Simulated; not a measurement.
# CCH3 on Au(111), hcp start, 2x2 cell: work function, bands and core levels

Wanted: core-level shifts and unfolded surface bands for CCH3 on Au(111), hcp start, 2x2 cell. Spin–orbit coupling is left out of the bands throughout.

Method: DFT, PBE, plane-wave PAW, scalar-relativistic; PAW set soft_1.

Report form: the programs' logs are mostly left out.

**1. The structure**

The cell holds 4 atoms: 4 Au. Its edges and angles: a = 2.942 Å, b = 2.942 Å, c = 22.205 Å, α = 90.0°, β = 90.0°, γ = 60.0°. It derives from Au. Vacuum lies along c.

Structure file:

```cif
data_structure
_symmetry_space_group_name_H-M 'P 1'
_symmetry_Int_Tables_number 1
_cell_length_a 2.9416
_cell_length_b 2.9416
_cell_length_c 22.2053
_cell_angle_alpha 90.000
_cell_angle_beta 90.000
_cell_angle_gamma 60.000
_cell_volume 166.40
loop_
_atom_site_label
_atom_site_type_symbol
_atom_site_fract_x
_atom_site_fract_y
_atom_site_fract_z
_atom_site_occupancy
Au1 Au 0.00000 0.00000 0.66224 1
Au2 Au 0.66667 0.66667 0.55408 1
Au3 Au 0.33333 0.33333 0.44592 1
Au4 Au 0.00000 0.00000 0.33776 1
```

**2. The clean face**

The clean face is the reference for what the added atoms change.

Contents of input.yaml:

```yaml
crystal:
  lattice:
    - [2.9415642097, 0.0, 0.0]
    - [1.4707821049, 2.5474693325, 0.0]
    - [0.0, 0.0, 22.2053313595]
  atoms:
    - { symbol: Au, position: [0.0, 0.0, 0.662243275] }
    - { symbol: Au, position: [0.666666667, 0.666666667, 0.554081092] }
    - { symbol: Au, position: [0.333333333, 0.333333333, 0.445918908] }
    - { symbol: Au, position: [0.0, 0.0, 0.337756725] }
kpoints:
  mp_grid: { grid: [18, 18, 1] }
scf:
  occupations: { method: fermi_dirac, width: 0.05 }
  n_extra_bands: 12
hamiltonian:
  xc: pbe
  pseudopotentials: { kind: paw, paw: { folder: soft_1 } }
output:
  forces: true
  write_potential: true
  volumetric_format: []
  dos:
    projected: true
    de: 0.05
    e_range: [-30, 12]
    method: { smearing: { sigma: 0.1, scheme: gaussian } }
efield:
  axis: 3
  dipole_correction: true
relax:
  f_tol: 0.03
  max_steps: 50
  constraints: [{ sites: [2, 3] }]
```

The run is started by

```sh
> dft run input.yaml --threads 8 --pin off --max-ram 40960MiB --backend cuda --events-out ev --progress --plain --runs-dir out
```

Elapsed: 3.3 s, on 1 × NVIDIA GB200 with 8 threads of Arm Neoverse V2, shared host; peak memory 1.2 GiB; 7.8 s of CPU time.

The steps of the relaxation:

```
step  energy less that of the first step (eV)  largest force component (eV/Å)
   1                                   0.0000                          0.1497
   2                                   0.0010                          0.1870
   3                                  -0.0017                          0.0033
```

Relaxation step 2 was tried and not accepted.

Forces are held to the 6 operations that the run works with; a distortion that breaks them can't arise in this run.

The atoms that moved most (Å):

| atom | dx | dy | dz | length |
| --- | --- | --- | --- | --- |
| Au2 | 0.000 | 0.000 | -0.023 | 0.023 |

The relaxed structure:

```xyz
4
Lattice="2.9416 0.0000 0.0000 1.4708 2.5475 0.0000 0.0000 0.0000 22.2053" Properties=species:S:1:pos:R:3
Au    0.0000    0.0000   14.7047
Au    2.9416    1.6983   12.2808
Au    1.4708    0.8492    9.9018
Au    0.0000    0.0000    7.5000
```

Numbers from this step:

```
free energy                                    : -52604.1690 eV
energy at zero smearing                        : -52604.1611 eV
smearing term TS                               : 0.01579 eV
Fermi energy                                   : 5.218 eV
symmetry operations                            : 6
zero of energy                                 : Fermi level
share of occupied states in no projected shell : 0.0117 of the occupied states in the window
DOS at the Fermi level                         : 2.047 states/eV/cell
work function, upper face                      : 5.263 eV
work function, lower face                      : 5.250 eV
```

This run's widths, added to any smearing of the DOS itself: Gaussian 0.15 eV, Lorentzian 0.1 eV plus 0.03 an eV of depth. The intensity by binding energy, zero at the Fermi level; values in % of the maximum within 13 eV:

| binding energy (eV) | 21.2 eV | 40.8 eV | 1486.7 eV | 9251.7 eV |
| --- | --- | --- | --- | --- |
| -1.0 | 0.710 | 0.713 | 0.716 | 0.746 |
| -0.5 | 1.02 | 1.02 | 1.04 | 1.11 |
| 0.0 | 4.62 | 4.41 | 5.00 | 6.64 |
| 0.5 | 6.62 | 6.59 | 7.01 | 8.82 |
| 1.0 | 9.49 | 9.38 | 9.81 | 11.1 |
| 1.5 | 36.8 | 37.2 | 36.9 | 37.7 |
| 2.0 | 97.9 | 98.2 | 97.9 | 97.9 |
| 2.5 | 92.0 | 94.9 | 91.4 | 91.4 |
| 3.0 | 80.3 | 82.2 | 79.9 | 79.9 |
| 3.5 | 81.2 | 83.4 | 80.8 | 81.3 |
| 4.0 | 97.7 | 97.7 | 97.8 | 98.0 |
| 4.5 | 66.0 | 65.3 | 66.2 | 66.4 |
| 5.0 | 56.6 | 55.9 | 56.8 | 57.4 |
| 5.5 | 51.9 | 50.3 | 52.7 | 54.8 |
| 6.0 | 33.3 | 31.2 | 34.5 | 37.6 |
| 6.5 | 13.4 | 12.4 | 14.3 | 17.1 |
| 7.0 | 3.97 | 3.67 | 4.48 | 6.32 |
| 7.5 | 2.03 | 1.87 | 2.41 | 3.79 |
| 8.0 | 1.21 | 1.12 | 1.45 | 2.33 |
| 8.5 | 0.843 | 0.776 | 1.03 | 1.72 |
| 9.0 | 0.605 | 0.579 | 0.664 | 0.878 |
| 9.5 | 0.470 | 0.457 | 0.491 | 0.565 |
| 10.0 | 0.381 | 0.373 | 0.394 | 0.437 |

Maxima picked by a test of local sharpness, so broad peaks and shoulders can be missing; peaks within 0.45 eV of a curve's cut are left out. Valence peaks, by row:

```
photon energy (eV)  binding energy (eV)  height (% of the maximum within 13 eV)  main shell  its share (%)
              21.2                  5.5                                      52       Au 5d          99.52
              21.2                  4.7                                   65.05       Au 5d           99.8
              21.2                 3.95                                   99.08       Au 5d          99.81
              21.2                 3.15                                   83.47       Au 5d          99.81
              21.2                  2.5                                   92.73       Au 5d          99.84
              21.2                 1.95                                     100       Au 5d          99.87
              21.2                  0.1                                   6.261       Au 5d          94.96
              40.8                 5.45                                   50.56       Au 5d          99.93
              40.8                  4.7                                   64.28       Au 5d          99.97
              40.8                 3.95                                   99.27       Au 5d          99.97
              40.8                 3.15                                   85.42       Au 5d          99.97
              40.8                  2.5                                   95.64       Au 5d          99.98
              40.8                 1.95                                     100       Au 5d          99.98
              40.8                  0.1                                   5.973       Au 5d          99.25
              1487                  5.5                                   52.83       Au 5d           98.3
              1487                  4.7                                   65.23       Au 5d          99.49
              1487                 3.95                                    99.1       Au 5d          99.54
              1487                 3.15                                   83.05       Au 5d          99.52
              1487                  2.5                                   92.12       Au 5d          99.55
              1487                 1.95                                     100       Au 5d          99.61
              1487                  0.1                                   6.834       Au 5d          86.87
              9252                  5.5                                   54.91       Au 5d          93.74
              9252                  4.7                                    65.5       Au 5d          98.06
              9252                 3.95                                   99.34       Au 5d          98.25
              9252                 3.15                                   83.11       Au 5d           98.2
              9252                  2.5                                   92.08       Au 5d          98.29
              9252                 1.95                                     100       Au 5d          98.53
              9252                 0.85                                    11.7       Au 5d          78.78
              9252                  0.1                                   9.298       Au 5d          63.18
```

The planar mean, electrostatic potential oscillates, so the rows of the table below give means over windows of 1 Å about each position, cut where the curve ends. Its maxima inside the range that stand out by 2 % of the span (Å: eV): 8.7: 1.02, 11.1: 0.831, 13.5: 1.18. Its minima: 7.5: -15.4, 9.9: -15.7, 12.3: -15.7, 14.7: -15.4.

From the Fermi level. Table of planar mean, electrostatic potential by z; means over each step:

```csv
z (Å),"planar mean, electrostatic potential (eV)"
0,5.26
1,5.25
2,5.25
3,5.25
4,5.24
5,5.17
6,3.92
7,-8.69
8,-8.93
9,-3.22
10,-13.6
11,-1.73
12,-12.1
13,-5.73
14,-5.68
15,-11.6
16,2.75
17,5.12
18,5.25
19,5.26
20,5.26
21,5.26
22,5.26
```

The spectra weight each projected shell by its atomic cross section (Dirac–Hartree–Slater) and angular factor, for unpolarised light with the analyser at 60° from the beam. Broadening, on top of any smearing of the DOS itself: a Gaussian of 0.15 eV and a Lorentzian of 0.1 eV plus 0.03 times the binding energy (full widths), Fermi edge at 77 K. Each atom is damped by exp[−depth/(λ cos θ)], θ = 0° from the normal, λ from the universal curve. Curves are cut 10 eV under the photon energy, above any shell that the free atom's threshold puts out of reach, or at the lower edge of the window: 10.5 eV at 21.2 eV, 10.5 eV at 40.8 eV, 10.5 eV at 1486.7 eV and 10.5 eV at 9251.7 eV. Dipole terms alone, which is rough above 3 keV; no background, satellites or final-state effects.

How the area divides among the shells (%):

| shell | 21.2 eV | 40.8 eV | 1486.7 eV | 9251.7 eV |
| --- | --- | --- | --- | --- |
| Au 6s | 0.3 | 0.0 | 1.3 | 4.9 |
| Au 5d | 99.6 | 99.9 | 98.7 | 95.0 |

At the Fermi level the DOS is 2.05 states/eV a cell.

**3. Relaxing the atoms**

System of this step: H3Au16C2. The cell holds 21 atoms: 3 H, 2 C and 16 Au. Cell: a = 5.883 Å, b = 5.883 Å, c = 25.235 Å, α = 90.0°, β = 90.0°, γ = 60.0°. It derives from Au. How the cell was made: adsorbate; added: CCH3; site: hcp; coverage 0.25 monolayer; cell: 2x2; on one face. Regions: ad, 5 atoms (3 H and 2 C); L1, 4 atoms (4 Au); L2, 4 atoms (4 Au); L3, 4 atoms (4 Au); rest, 4 atoms (4 Au). Vacuum lies along c.

The cut or typed positions aren't at rest, and spectra shift with geometry, so the relaxation comes first. 8 atoms are held to stand for the bulk. A dipole correction cancels the field between unlike faces.

Contents of input.yaml:

```yaml
crystal:
  lattice:
    - [5.8831284195, 0.0, 0.0]
    - [2.9415642097, 5.094938665, 0.0]
    - [0.0, 0.0, 25.2353313595]
  atoms:
    - { symbol: H, position: [0.510692635, 0.333333333, 0.702797641] }
    - { symbol: H, position: [0.162586586, 0.508016496, 0.702797641] }
    - { symbol: H, position: [0.337206714, 0.158650171, 0.702797641] }
    - { symbol: C, position: [0.334961142, 0.333333333, 0.687739389] }
    - { symbol: C, position: [0.334985091, 0.333333333, 0.628298917] }
    - { symbol: Au, position: [0.0, 0.0, 0.582727889] }
    - { symbol: Au, position: [0.5, 0.0, 0.582727889] }
    - { symbol: Au, position: [0.0, 0.5, 0.582727889] }
    - { symbol: Au, position: [0.5, 0.5, 0.582727889] }
    - { symbol: Au, position: [0.833333333, 0.333333333, 0.487552712] }
    - { symbol: Au, position: [0.333333333, 0.333333333, 0.487552712] }
    - { symbol: Au, position: [0.833333333, 0.833333333, 0.487552712] }
    - { symbol: Au, position: [0.333333333, 0.833333333, 0.487552712] }
    - { symbol: Au, position: [0.166666667, 0.166666667, 0.392377535] }
    - { symbol: Au, position: [0.666666667, 0.166666667, 0.392377535] }
    - { symbol: Au, position: [0.166666667, 0.666666667, 0.392377535] }
    - { symbol: Au, position: [0.666666667, 0.666666667, 0.392377535] }
    - { symbol: Au, position: [0.0, 0.0, 0.297202359] }
    - { symbol: Au, position: [0.5, 0.0, 0.297202359] }
    - { symbol: Au, position: [0.0, 0.5, 0.297202359] }
    - { symbol: Au, position: [0.5, 0.5, 0.297202359] }
kpoints:
  mp_grid: { grid: [6, 6, 1] }
scf:
  occupations: { method: fermi_dirac, width: 0.05 }
  n_extra_bands: 16
hamiltonian:
  xc: pbe
  pseudopotentials: { kind: paw, paw: { folder: soft_1 } }
output:
  forces: true
  write_potential: true
  volumetric_format: []
efield:
  axis: 3
  dipole_correction: true
relax:
  f_tol: 0.03
  max_steps: 45
  constraints: [{ sites: [13, 14, 15, 16, 17, 18, 19, 20] }]
```

Elapsed: 11 s, on 1 × NVIDIA GB200 with 8 threads; peak memory 1.6 GiB; 43 s of CPU time.

Relaxation path:

```csv
step,energy less that of the first step (eV),largest force component (eV/Å)
1,0.0000,0.8609
2,-0.1196,0.4614
3,-0.1695,0.0934
4,-0.1790,0.1145
5,-0.1201,0.9765
6,-0.1851,0.0206
7,-0.1859,0.1845
8,-0.1880,0.0484
9,-0.1884,0.0157
```

Relaxation step 5 was tried and not accepted.

The atoms that moved most (Å):

| atom | dx | dy | dz | length |
| --- | --- | --- | --- | --- |
| H3 | -0.385 | 0.356 | 0.128 | 0.540 |
| H1 | -0.141 | -0.493 | 0.128 | 0.529 |
| H2 | 0.469 | 0.137 | 0.128 | 0.505 |
| Au9 | 0.050 | 0.030 | 0.157 | 0.167 |
| Au7 | 0.002 | -0.058 | 0.157 | 0.167 |
| Au8 | -0.049 | 0.028 | 0.157 | 0.167 |
| C5 | -0.009 | 0.000 | 0.116 | 0.117 |
| C4 | -0.008 | 0.000 | 0.114 | 0.114 |

Numbers from this step:

| Property | Result |
| --- | --- |
| free energy | -210964.7587 eV |
| energy at zero smearing | -210964.7296 eV |
| smearing term TS | 0.05830 eV |
| Fermi energy | 4.806 eV |
| symmetry operations | 1 |
| work function, upper face | 3.893 eV |
| work function, lower face | 5.202 eV |

The relaxation ends 9.0 meV an atom lower, with a largest force component of 0.016 eV/Å on the free atoms. Between step 2 and this run (21 atoms) the value for the work function, upper face moves from 5.26 eV to 3.89 eV (-26 %).

**4. Layer-resolved bands, DOS and potential**

The main run: bands along the zone's path, each state's share in the top and middle regions, the DOS and the planar potential. The cell holds 4 small cells, so the bands are unfolded.

Contents of input.yaml:

```yaml
crystal:
  lattice:
    - [5.8831284195, 0.0, 0.0]
    - [2.9415642097, 5.094938665, 0.0]
    - [0.0, 0.0, 25.2353313595]
  atoms:
    - { symbol: H, position: [0.5352256254, 0.2364782906, 0.7078586178] }
    - { symbol: H, position: [0.2289133276, 0.5348442407, 0.7078715204] }
    - { symbol: H, position: [0.2368646845, 0.2285196192, 0.7078792825] }
    - { symbol: C, position: [0.3336427186, 0.3332847874, 0.6922502553] }
    - { symbol: C, position: [0.3335542952, 0.3332992139, 0.6329044204] }
    - { symbol: Au, position: [0.0001694414, -2.79096e-05, 0.5813660066] }
    - { symbol: Au, position: [0.5060157647, -0.0113543079, 0.588946974] }
    - { symbol: Au, position: [-0.0111310243, 0.505436615, 0.5889564865] }
    - { symbol: Au, position: [0.5056578047, 0.5058257397, 0.5889400402] }
    - { symbol: Au, position: [0.831733184, 0.3366231542, 0.4880640666] }
    - { symbol: Au, position: [0.3334074227, 0.3333227684, 0.4857276927] }
    - { symbol: Au, position: [0.8317951436, 0.8316350568, 0.4880664321] }
    - { symbol: Au, position: [0.3367098913, 0.8317050855, 0.4880598454] }
    - { symbol: Au, position: [0.166666667, 0.166666667, 0.392377535] }
    - { symbol: Au, position: [0.666666667, 0.166666667, 0.392377535] }
    - { symbol: Au, position: [0.166666667, 0.666666667, 0.392377535] }
    - { symbol: Au, position: [0.666666667, 0.666666667, 0.392377535] }
    - { symbol: Au, position: [0.0, 0.0, 0.297202359] }
    - { symbol: Au, position: [0.5, 0.0, 0.297202359] }
    - { symbol: Au, position: [0.0, 0.5, 0.297202359] }
    - { symbol: Au, position: [0.5, 0.5, 0.297202359] }
kpoints:
  mp_grid: { grid: [6, 6, 1] }
scf:
  occupations: { method: fermi_dirac, width: 0.05 }
  n_extra_bands: 22
hamiltonian:
  xc: pbe
  pseudopotentials: { kind: paw, paw: { folder: soft_1 } }
output:
  forces: true
  write_potential: true
  volumetric_format: []
  dos:
    projected:
      site_lists:
        adsorbate: [0, 1, 2, 3, 4]
        layer_1: [5, 6, 7, 8]
        layer_2: [9, 10, 11, 12]
        layer_3: [13, 14, 15, 16]
        other_layers: [17, 18, 19, 20]
    de: 0.05
    e_range: [-30, 12]
    method: { smearing: { sigma: 0.15, scheme: gaussian } }
  eigenstates:
    kpoints:
      - [0.33333333, -0.33333333, 0.0]
      - [0.25, -0.375, 0.0]
      - [0.16666667, -0.41666667, 0.0]
      - [0.08333333, -0.45833333, 0.0]
      - [0.0, 0.5, 0.0]
      - [-0.08333333, 0.45833333, 0.0]
      # [... 29 more points ...]
      - [0.25, 0.5, 0.0]
      - [0.29166667, -0.41666667, 0.0]
    e_range: [-8.0, 4.0]
    unfold:
      supercell_matrix: [[2, 0, 0], [0, 2, 0], [0, 0, 1]]
      layers:
        axis: 3
        edges: [0.138694, 0.394498, 0.40559, 0.599492, 0.610929, 0.866386]
efield:
  axis: 3
  dipole_correction: true
```

Run time: 7.4 s. Hardware: 1 × NVIDIA GB200 with 8 threads; peak memory 3.8 GiB.

Numbers from this step:

| Quantity | Value |
| --- | --- |
| Fermi energy | 4.809 eV |
| share of occupied states in no projected shell | 0.0126 of the occupied states in the window |
| DOS at the Fermi level | 7.085 states/eV/cell |

A(k,E), total over k along the path and E. Zero: Fermi level.

Values in eV⁻¹, 12 rows by 16 columns, each cell a mean:
```
2.0 0.8 0.4 0.3 0.5 0.3 0.7 0.5 0.3 0.6 0.2 0.7 0.7 0.7 1.4 2.1
0.9 0.8 0.7 0.4 0.5 0.4 0.1 0.2 0.6 0.3 0.5 0.6 0.8 1.6 2.0 1.0
0.6 1.1 0.6 0.6 0.5 0.6 0.4 0.6 0.6 0.5 0.6 0.7 2.0 1.9 0.9 0.5
0.5 1.0 0.9 0.7 0.6 0.6 0.9 0.7 0.6 0.7 0.5 0.9 1.4 0.9 0.4 0.4
0.3 0.6 1.5 0.8 0.7 0.9 0.9 0.9 0.9 0.6 1.0 1.4 0.9 0.6 0.4 0.3
2.3 2.4 2.9 2.7 2.1 2.2 2.6 2.4 2.1 2.2 2.8 5.1 5.2 4.1 2.7 2.3
3.7 3.5 3.5 4.6 4.6 4.6 4.8 4.8 4.4 4.8 6.1 4.0 3.2 4.0 4.2 3.8
4.3 4.4 4.2 4.4 6.1 6.2 5.5 5.7 6.6 6.3 4.5 3.6 3.2 3.4 4.0 4.3
5.7 5.3 5.3 5.3 5.4 5.9 6.3 6.2 5.5 4.7 3.8 3.0 3.0 3.2 4.2 5.6
4.3 4.5 4.4 3.9 2.5 1.1 0.8 0.9 1.5 2.9 3.2 3.0 2.8 3.4 4.6 4.4
0.8 1.0 1.6 1.8 1.8 1.9 1.6 1.7 2.1 1.9 2.4 3.0 3.2 2.8 1.4 0.9
0.4 0.4 0.4 0.9 1.2 1.4 1.7 1.6 1.2 1.3 0.9 0.8 0.8 0.7 0.5 0.4
```
Columns: k along the path (Å⁻¹) from 0 to 3.37; rows upwards: E (eV) from -7.7 to 3.28.

A(k,E), top over k along the path and E. Zero: Fermi level.

Values in eV⁻¹, 12 rows by 16 columns, each cell a mean:
```
0.08 0.08 0.06 0.06 0.15 0.23 0.53 0.42 0.13 0.13 0.04 0.07 0.08 0.07 0.10 0.09
0.12 0.10 0.08 0.06 0.10 0.10 0.04 0.06 0.16 0.06 0.08 0.06 0.04 0.08 0.12 0.12
0.15 0.13 0.09 0.08 0.09 0.14 0.11 0.15 0.10 0.08 0.10 0.12 0.16 0.17 0.19 0.15
0.14 0.13 0.11 0.10 0.09 0.09 0.18 0.12 0.08 0.10 0.06 0.12 0.19 0.16 0.10 0.14
0.04 0.07 0.10 0.08 0.09 0.14 0.15 0.16 0.13 0.07 0.13 0.12 0.08 0.07 0.06 0.04
0.07 0.08 0.10 0.11 0.12 0.12 0.13 0.13 0.12 0.13 0.09 0.12 0.11 0.10 0.08 0.06
0.20 0.19 0.19 0.19 0.20 0.21 0.19 0.20 0.21 0.20 0.22 0.19 0.18 0.19 0.19 0.20
0.17 0.19 0.19 0.22 0.25 0.24 0.26 0.25 0.23 0.24 0.23 0.25 0.26 0.24 0.21 0.17
0.38 0.35 0.34 0.31 0.27 0.26 0.25 0.25 0.26 0.28 0.28 0.25 0.24 0.25 0.30 0.37
0.25 0.25 0.24 0.23 0.22 0.17 0.15 0.15 0.19 0.23 0.25 0.26 0.26 0.27 0.29 0.26
0.37 0.38 0.38 0.35 0.30 0.23 0.19 0.20 0.26 0.32 0.32 0.26 0.26 0.27 0.33 0.36
0.21 0.20 0.20 0.20 0.20 0.24 0.27 0.26 0.22 0.20 0.24 0.32 0.34 0.32 0.24 0.22
```
Columns: k along the path (Å⁻¹) from 0 to 3.37; rows upwards: E (eV) from -7.7 to 3.28.

(Continued in part 2 of 2.)

[Logs are printed without paths, hosts, clocks, repeated set-up lines and the standing remarks that a program may print on its own settings, such as how far it seeks lower states.]

[Hosts, paths, dates, database ids (printed as entryN), source tags and the programs' standing remarks are cut or masked in the printed files.]

[Maps of the electrostatic potential energy from the program leave out the sawtooth potential of an applied field or a dipole correction, so their vacuum need not be flat; work functions include it.]
